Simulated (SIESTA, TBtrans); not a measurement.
# Transport through 17 atomic layers of GaSb(001), Sb-terminated, between W(100) leads (relaxed at zero bias, lead layers held)

Which level of theory is enough for the transmission of 17 atomic layers of GaSb(001), Sb-terminated, between W(100) leads (relaxed at zero bias, lead layers held)? The current runs along the third cell vector; the first and last atoms are layers of the leads.

Calculated with SIESTA 5.4.2 and TBtrans 5.4.2; PBE, numerical atomic orbitals (DZP), PseudoDojo norm-conserving files converted to PSML; other levels are named step by step, in the first sound run; inputs show where later runs differ.

**1. The structure**

The cell holds 43 atoms: 26 W, 9 Sb and 8 Ga. Its edges and angles: a = 4.497 Å, b = 4.497 Å, c = 47.695 Å, α = 90.0°, β = 90.0°, γ = 90.0°. Regions: left electrode layer, 8 atoms (8 W); scattering region, 27 atoms (10 W, 9 Sb and 8 Ga); right electrode layer, 8 atoms (8 W). The structure's axis is c.

**2. Relaxation with the leads held**

The cell was put together by a script, and a conductance hangs on how the channel binds, so the channel relaxes first, in a cell of fixed length. The input lists the atoms that are held; the electrode layers are among them, since they must match the electrode run.

RELAX.fdf reads:

```
SystemLabel RELAX
NumberOfAtoms 43
NumberOfSpecies 3
%block ChemicalSpeciesLabel
  1 74 W
  2 51 Sb
  3 31 Ga
%endblock ChemicalSpeciesLabel
LatticeConstant 1.0 Ang
%block LatticeVectors
  4.497199 0.000000 0.000000
  0.000000 4.497199 0.000000
  0.000000 0.000000 47.694821
%endblock LatticeVectors
AtomicCoordinatesFormat Ang
%block AtomicCoordinatesAndAtomicSpecies
  0.000000 0.000000 0.795000 1
  2.248600 2.248600 0.795000 1
  2.248600 0.000000 2.385000 1
  0.000000 2.248600 2.385000 1
  0.000000 0.000000 3.975000 1
  2.248600 2.248600 3.975000 1
  2.248600 0.000000 5.565000 1
  0.000000 2.248600 5.565000 1
  0.000000 0.000000 7.155000 1
  2.248600 2.248600 7.155000 1
  2.248600 0.000000 8.745000 1
  0.000000 2.248600 8.745000 1
  0.000000 0.000000 10.864410 2
  2.248600 0.000000 12.387910 3
  2.248600 2.248600 13.911410 2
  0.000000 2.248600 15.434910 3
  0.000000 0.000000 16.958410 2
  2.248600 0.000000 18.481910 3
  2.248600 2.248600 20.005410 2
  0.000000 2.248600 21.528910 3
  0.000000 0.000000 23.052410 2
  2.248600 0.000000 24.575910 3
  2.248600 2.248600 26.099410 2
  0.000000 2.248600 27.622910 3
  0.000000 0.000000 29.146410 2
  2.248600 0.000000 30.669910 3
  2.248600 2.248600 32.193410 2
  0.000000 2.248600 33.716910 3
  0.000000 0.000000 35.240410 2
  2.248600 0.000000 37.359821 1
  0.000000 2.248600 37.359821 1
  0.000000 0.000000 38.949821 1
  2.248600 2.248600 38.949821 1
  2.248600 0.000000 40.539821 1
  0.000000 2.248600 40.539821 1
  0.000000 0.000000 42.129821 1
  2.248600 2.248600 42.129821 1
  2.248600 0.000000 43.719821 1
  0.000000 2.248600 43.719821 1
  0.000000 0.000000 45.309821 1
  2.248600 2.248600 45.309821 1
  2.248600 0.000000 46.899821 1
  0.000000 2.248600 46.899821 1
%endblock AtomicCoordinatesAndAtomicSpecies
XC.Functional GGA
XC.Authors PBE
PAO.BasisSize DZP
PAO.EnergyShift 0.01 Ry
PAO.SplitNorm 0.15
Mesh.Cutoff 200 Ry
ElectronicTemperature 1200 K
Spin non-polarized
MaxSCFIterations 100
SCF.MustConverge false
SCF.DM.Tolerance 0.001
SCF.H.Tolerance 0.01 eV
SCF.Mixer.Method Pulay
SCF.Mixer.Weight 0.1
SCF.Mixer.History 8
WriteMullikenPop 1
%block kgrid.MonkhorstPack
  3 0 0 0.0
  0 3 0 0.0
  0 0 1 0.0
%endblock kgrid.MonkhorstPack
MD.TypeOfRun Broyden
MD.Steps 14
MD.MaxForceTol 0.1 eV/Ang
MD.MaxDispl 0.15 Ang
Geometry.Must.Converge false
WriteForces true
WriteMDXmol true
%block Geometry.Constraints
  atom [1 -- 8]
  atom [36 -- 43]
%endblock Geometry.Constraints
```

The run is started by

```bash
$ OMP_NUM_THREADS=1 mpirun -n 4 siesta RELAX.fdf > relax.out
```

What it wrote:

```text
[set-up: chosen lines alone; mixer, timer, moment and ruler lines and repeats of a warning are left out throughout]
                           *  WELCOME TO SIESTA  *
reinit: Reading from file RELAX.fdf
reinit: System Label: RELAX
Semicore shell(s) with  8 electrons included in the valence for W
Semicore shell(s) with 10 electrons included in the valence for Sb
Semicore shell(s) with 10 electrons included in the valence for Ga
%block PAO.Basis                 # Define Basis set
# WARNING: This information might be incomplete!
W                     5                    # Species label, number of l-shells
 n=5   0   1                         # n, l, Nzeta
   2.777
   1.000
 n=6   0   2                         # n, l, Nzeta
   6.681      4.937
   1.000      1.000
 n=5   1   1                         # n, l, Nzeta
   3.293
   1.000
 n=6   1   1                         # n, l, Nzeta
   6.681
   1.000
 n=5   2   2                         # n, l, Nzeta
   5.647      3.913
   1.000      1.000
Sb                    4                    # Species label, number of l-shells
 n=5   0   2                         # n, l, Nzeta
   5.307      3.824
   1.000      1.000
 n=5   1   2                         # n, l, Nzeta
   6.817      4.987
   1.000      1.000
 n=4   2   1                         # n, l, Nzeta
   3.101
   1.000
 n=5   2   1                         # n, l, Nzeta
   6.817
   1.000
Ga                    4                    # Species label, number of l-shells
 n=4   0   2                         # n, l, Nzeta
   5.761      4.135
   1.000      1.000
 n=4   1   2                         # n, l, Nzeta
   7.969      5.866
   1.000      1.000
 n=3   2   1                         # n, l, Nzeta
   3.094
   1.000
 n=4   2   1                         # n, l, Nzeta
   7.969
   1.000
%endblock PAO.Basis
siesta: System type = bulk
initatomlists: Number of atoms, orbitals, and projectors:     43   800  1138
redata: Spin configuration                          = none
redata: Mesh Cutoff                                 =   200.0000 Ry
redata: Max. number of SCF Iter                     =      100
Total number of electrons:   603.000000
siesta: k-grid: Number of k-points = 5
  [ 1 -- 8 ]
  [ 36 -- 43 ]
                        Begin Broyden opt. move =      0
Attempting to read DM from file... Failed...
InitMesh: MESH = 40 x 40 x 432 = 691200
InitMesh: Mesh cutoff (required, used) =   200.000   218.644 Ry
[...]
iscf     Eharris(eV)        E_KS(eV)     FreeEng(eV)     dDmax    Ef(eV) dHmax(eV)
   scf:    1   -91595.460461   -92235.562362   -92236.374117  1.060117 -2.503829114.974053
   scf:    2   378082.808520    60307.886234    60305.795217  3.679098 -6.770903**********
   scf:    3   -84170.685409   -92283.964483   -92284.507715  3.759165 -2.975752111.199214
   scf:    4   -92558.426306   -92477.328979   -92477.875896  0.194580 -2.870537 56.306616
   scf:    5   -92534.758406   -92510.129802   -92510.669470  0.068987 -2.886189 39.065279
   scf:    6   -92516.747266   -92516.097130   -92516.667642  0.058606 -2.908552 33.796412
   scf:    7   -92536.408590   -92533.855089   -92534.520487  0.112520 -2.985209 12.159407
   scf:    8   -92524.217229   -92533.474962   -92534.210136  0.102488 -3.185660 15.321785
   scf:    9   -92517.753024   -92537.858927   -92538.464307  0.108964 -3.457110 10.819485
   scf:   10   -92543.040959   -92542.195725   -92542.847675  0.040627 -3.435016  5.942853
   scf:   11   -92533.028626   -92539.681715   -92540.402580  0.059048 -3.412176 11.552633
   scf:   12   -92540.488509   -92542.657915   -92543.313025  0.052212 -3.399673  3.567538
[... 131 or more further cycles, with the geometry moves between them ...]
   scf:    5   -92533.707281   -92539.951183   -92540.530285  0.053529 -3.356881 13.712947
   scf:    6   -92543.554204   -92542.553978   -92543.148460  0.029653 -3.357651  8.906622
   scf:    7   -92543.237137   -92542.934327   -92543.530206  0.003896 -3.363715  7.620623
   scf:    8   -92543.376134   -92543.163546   -92543.760050  0.001689 -3.368156  6.920720
   scf:    9   -92544.226819   -92543.777193   -92544.375815  0.004795 -3.386447  4.150204
   scf:   10   -92543.985438   -92543.887342   -92544.486507  0.001305 -3.392052  3.369692
   scf:   11   -92544.083649   -92544.081961   -92544.685057  0.004470 -3.414116  0.225031
   scf:   12   -92544.083440   -92544.082798   -92544.685809  0.000719 -3.414258  0.160759
   scf:   13   -92544.083879   -92544.083519   -92544.686445  0.001731 -3.414100  0.072850
   scf:   14   -92544.083623   -92544.083598   -92544.686534  0.000249 -3.414240  0.038199
   scf:   15   -92544.083465   -92544.083542   -92544.686554  0.000385 -3.414256  0.016362
   scf:   16   -92544.083604   -92544.083577   -92544.686565  0.000127 -3.414250  0.009595
SCF Convergence by DM+H criterion
max |DM_out - DM_in|         :     0.0001265172
max |H_out - H_in|      (eV) :     0.0095953495
SCF cycle converged after 16 iterations
[...]
siesta: E_KS(eV) =           -92544.0836
[...]
Max    0.069015    constrained
[...]
outcoor: Relaxed atomic coordinates (Ang):
[...]
siesta: Final energy (eV):
siesta:  Band Struct. =  -16513.927138
siesta:       Kinetic =   40970.805397
siesta:       Hartree =  194250.752506
siesta:         Edftu =       0.000000
siesta:       Eso     =       0.000000
siesta:    Ext. field =       0.000000
siesta:         Exch. =  -20481.005724
siesta:         Corr. =   -1347.179966
siesta:     Bulk bias =       0.000000
siesta:   Exch.-corr. =  -21828.185690
siesta:  Ion-electron = -431607.295884
siesta:       Ion-ion =  125669.840095
siesta:       Ekinion =       0.000000
siesta: D3 dispersion =       0.000000
siesta:         Total =  -92544.083577
siesta:         Fermi =      -3.414250
[...]
WARNING: BASIS_ENTHALPY and BASIS_HARRIS_ENTHALPY files are deprecated. They will be removed in future releases.
[...]
Job completed
Job completed
```

It took 18 min on 4 MPI ranks of Arm Neoverse V1, shared host; peak memory 1.4 GiB.

Step by step:

| step | energy less that of the first step (eV) |
| --- | --- |
| 1 | 0.0000 |
| 2 | -0.2457 |
| 3 | -0.7693 |
| 4 | -0.9353 |
| 5 | -0.9685 |
| 6 | -1.0174 |
| 7 | -1.0396 |
| 8 | -1.0523 |
| 9 | -1.0647 |
| 10 | -1.0576 |

The atoms that moved most (Å):

| atom | dx | dy | dz | length |
| --- | --- | --- | --- | --- |
| Sb13 | 0.000 | 0.000 | -0.417 | 0.417 |
| Sb29 | 0.000 | 0.000 | 0.415 | 0.415 |
| Ga14 | 0.000 | 0.000 | -0.079 | 0.079 |
| Ga28 | 0.000 | 0.000 | 0.077 | 0.077 |
| W30 | 0.000 | 0.000 | 0.068 | 0.068 |
| W12 | 0.000 | 0.000 | -0.064 | 0.064 |
| Sb27 | 0.000 | 0.000 | 0.053 | 0.053 |
| Sb15 | 0.000 | 0.000 | -0.052 | 0.052 |

Numbers from this step:

```
free energy                            : -92544.6866 eV
Fermi energy                           : -3.414 eV
orbitals                               : 800
largest force component on a free atom : 0.06902 eV/Å
geometry steps                         : 11
```

The path lists 10 of the run's 11 geometries; the energy of the last one is missing from the table. From the first geometry to the last the energy changes by -1.07 eV.

**3. One principal layer of the lead**

This step: PBE, numerical atomic orbitals (DZP), PseudoDojo norm-conserving files converted to PSML; periodic bulk run (SIESTA 5.4.2).

System of this step: principal layer of the lead. The cell holds 8 atoms: 8 W. Its edges and angles: a = 4.497 Å, b = 4.497 Å, c = 6.360 Å, α = 90.0°, β = 90.0°, γ = 90.0°. The structure's axis is c.

The half-infinite leads enter through self-energies, which come from the Hamiltonian of one bulk principal layer. This run also gives the lead's Fermi level, to which the junction is matched.

ELEC.fdf reads:

```
SystemLabel ELEC
NumberOfAtoms 8
NumberOfSpecies 3
%block ChemicalSpeciesLabel
  1 74 W
  2 51 Sb
  3 31 Ga
%endblock ChemicalSpeciesLabel
LatticeConstant 1.0 Ang
%block LatticeVectors
  4.497199 0.000000 0.000000
  0.000000 4.497199 0.000000
  0.000000 0.000000 6.360000
%endblock LatticeVectors
AtomicCoordinatesFormat Ang
%block AtomicCoordinatesAndAtomicSpecies
  0.000000 0.000000 0.795000 1
  2.248600 2.248600 0.795000 1
  2.248600 0.000000 2.385000 1
  0.000000 2.248600 2.385000 1
  0.000000 0.000000 3.975000 1
  2.248600 2.248600 3.975000 1
  2.248600 0.000000 5.565000 1
  0.000000 2.248600 5.565000 1
%endblock AtomicCoordinatesAndAtomicSpecies
XC.Functional GGA
XC.Authors PBE
PAO.BasisSize DZP
PAO.EnergyShift 0.01 Ry
PAO.SplitNorm 0.15
Mesh.Cutoff 300 Ry
ElectronicTemperature 300 K
Spin non-polarized
MaxSCFIterations 200
SCF.MustConverge true
SCF.DM.Tolerance 0.0001
SCF.H.Tolerance 0.001 eV
SCF.Mixer.Method Pulay
SCF.Mixer.Weight 0.05
SCF.Mixer.History 10
WriteMullikenPop 1
%block kgrid.MonkhorstPack
  6 0 0 0.0
  0 6 0 0.0
  0 0 16 0.0
%endblock kgrid.MonkhorstPack
Diag.ParallelOverK true
TS.HS.Save true
TS.DE.Save true
```

The run is started by

```bash
$ OMP_NUM_THREADS=1 mpirun -n 4 siesta ELEC.fdf > periodic.lead.out
```

What it wrote:

```text
[set-up: chosen lines alone; mixer, timer, moment and ruler lines and repeats of a warning are left out throughout]
                           *  WELCOME TO SIESTA  *
reinit: Reading from file ELEC.fdf
reinit: System Label: ELEC
Semicore shell(s) with  8 electrons included in the valence for W
Semicore shell(s) with 10 electrons included in the valence for Sb
Semicore shell(s) with 10 electrons included in the valence for Ga
%block PAO.Basis                 # Define Basis set
# WARNING: This information might be incomplete!
W                     5                    # Species label, number of l-shells
 n=5   0   1                         # n, l, Nzeta
   2.777
   1.000
 n=6   0   2                         # n, l, Nzeta
   6.681      4.937
   1.000      1.000
 n=5   1   1                         # n, l, Nzeta
   3.293
   1.000
 n=6   1   1                         # n, l, Nzeta
   6.681
   1.000
 n=5   2   2                         # n, l, Nzeta
   5.647      3.913
   1.000      1.000
Sb                    4                    # Species label, number of l-shells
 n=5   0   2                         # n, l, Nzeta
   5.307      3.824
   1.000      1.000
 n=5   1   2                         # n, l, Nzeta
   6.817      4.987
   1.000      1.000
 n=4   2   1                         # n, l, Nzeta
   3.101
   1.000
 n=5   2   1                         # n, l, Nzeta
   6.817
   1.000
Ga                    4                    # Species label, number of l-shells
 n=4   0   2                         # n, l, Nzeta
   5.761      4.135
   1.000      1.000
 n=4   1   2                         # n, l, Nzeta
   7.969      5.866
   1.000      1.000
 n=3   2   1                         # n, l, Nzeta
   3.094
   1.000
 n=4   2   1                         # n, l, Nzeta
   7.969
   1.000
%endblock PAO.Basis
siesta: System type = bulk
initatomlists: Number of atoms, orbitals, and projectors:      8   152   256
redata: Spin configuration                          = none
redata: Mesh Cutoff                                 =   300.0000 Ry
redata: Max. number of SCF Iter                     =      200
Total number of electrons:   112.000000
siesta: k-grid: Number of k-points = 312
Attempting to read DM from file... Failed...
InitMesh: MESH = 48 x 48 x 72 = 165888
InitMesh: Mesh cutoff (required, used) =   300.000   314.848 Ry
[...]
iscf     Eharris(eV)        E_KS(eV)     FreeEng(eV)     dDmax    Ef(eV) dHmax(eV)
   scf:    1   -16476.007935   -16500.896190   -16500.900417  1.044238 -1.955937  5.315237
   scf:    2   -16502.315312   -16501.611034   -16501.615949  0.023557 -2.026431  4.903682
   scf:    3   -16508.234701   -16505.693063   -16505.698401  0.251295 -2.965513  0.025599
   scf:    4   -16505.693938   -16505.694057   -16505.699251  0.006399 -2.942671  0.096520
   scf:    5   -16505.695919   -16505.695063   -16505.700224  0.009257 -2.963990  0.009950
   scf:    6   -16505.695061   -16505.695062   -16505.700224  0.000090 -2.963917  0.010441
   scf:    7   -16505.695079   -16505.695072   -16505.700236  0.000881 -2.967606  0.000272
   scf:    8   -16505.695072   -16505.695072   -16505.700236  0.000012 -2.967636  0.000286
SCF Convergence by DM+H criterion
max |DM_out - DM_in|         :     0.0000118398
max |H_out - H_in|      (eV) :     0.0002859926
SCF cycle converged after 8 iterations
[...]
siesta: E_KS(eV) =           -16505.6951
[...]
Max    0.000010    constrained
[...]
siesta: Final energy (eV):
siesta:  Band Struct. =   -3528.795237
siesta:       Kinetic =    4407.128239
siesta:       Hartree =    1755.997812
siesta:         Edftu =       0.000000
siesta:       Eso     =       0.000000
siesta:    Ext. field =       0.000000
siesta:         Exch. =   -3359.630577
siesta:         Corr. =    -244.122863
siesta:     Bulk bias =       0.000000
siesta:   Exch.-corr. =   -3603.753441
siesta:  Ion-electron =   -8968.700015
siesta:       Ion-ion =  -10096.367668
siesta:       Ekinion =       0.000000
siesta: D3 dispersion =       0.000000
siesta:         Total =  -16505.695072
siesta:         Fermi =      -2.967636
[...]
WARNING: BASIS_ENTHALPY and BASIS_HARRIS_ENTHALPY files are deprecated. They will be removed in future releases.
[...]
Mulliken Atomic Populations:
Atom #   charge [q] valence [e]  Species
     1    -0.000000   14.000000  W
     2     0.000001   13.999999  W
     3    -0.000000   14.000000  W
     4    -0.000000   14.000000  W
     5    -0.000000   14.000000  W
     6     0.000001   13.999999  W
     7    -0.000000   14.000000  W
     8    -0.000000   14.000000  W
--------------------
 Total     0.000000
[...]
Job completed
Job completed
```

Run time: 26 s. Hardware: 4 MPI ranks; peak memory 0.88 GiB.

Numbers from this step:

| Quantity | Value |
| --- | --- |
| free energy | -16505.7002 eV |
| Fermi energy | -2.968 eV |
| orbitals | 152 |
| largest coupling past the next principal layer | 0 eV |

SIESTA lists orbital radii in bohr. The longest on the lead's atoms, 6.68 bohr, is 3.54 Å, so two such orbitals overlap up to 7.07 Å; the nearest atoms of layers two apart are 8.26 Å apart. The projectors of the pseudopotentials let the Hamiltonian reach a little farther than the overlap.

A principal layer may touch only the next one. The stored Hamiltonian has no element past the next layer.

(Continued in part 2 of 3.)

[Logs are printed without paths, hosts, clocks, repeated set-up lines and the standing remarks that a program may print on its own settings, such as how far it seeks lower states.]

[Hosts, paths, dates, database ids (printed as entryN), source tags and the programs' standing remarks are cut or masked in the printed files.]

[The hand estimate by Mott's formula is printed only where it lies within 25 % of the full integral.]
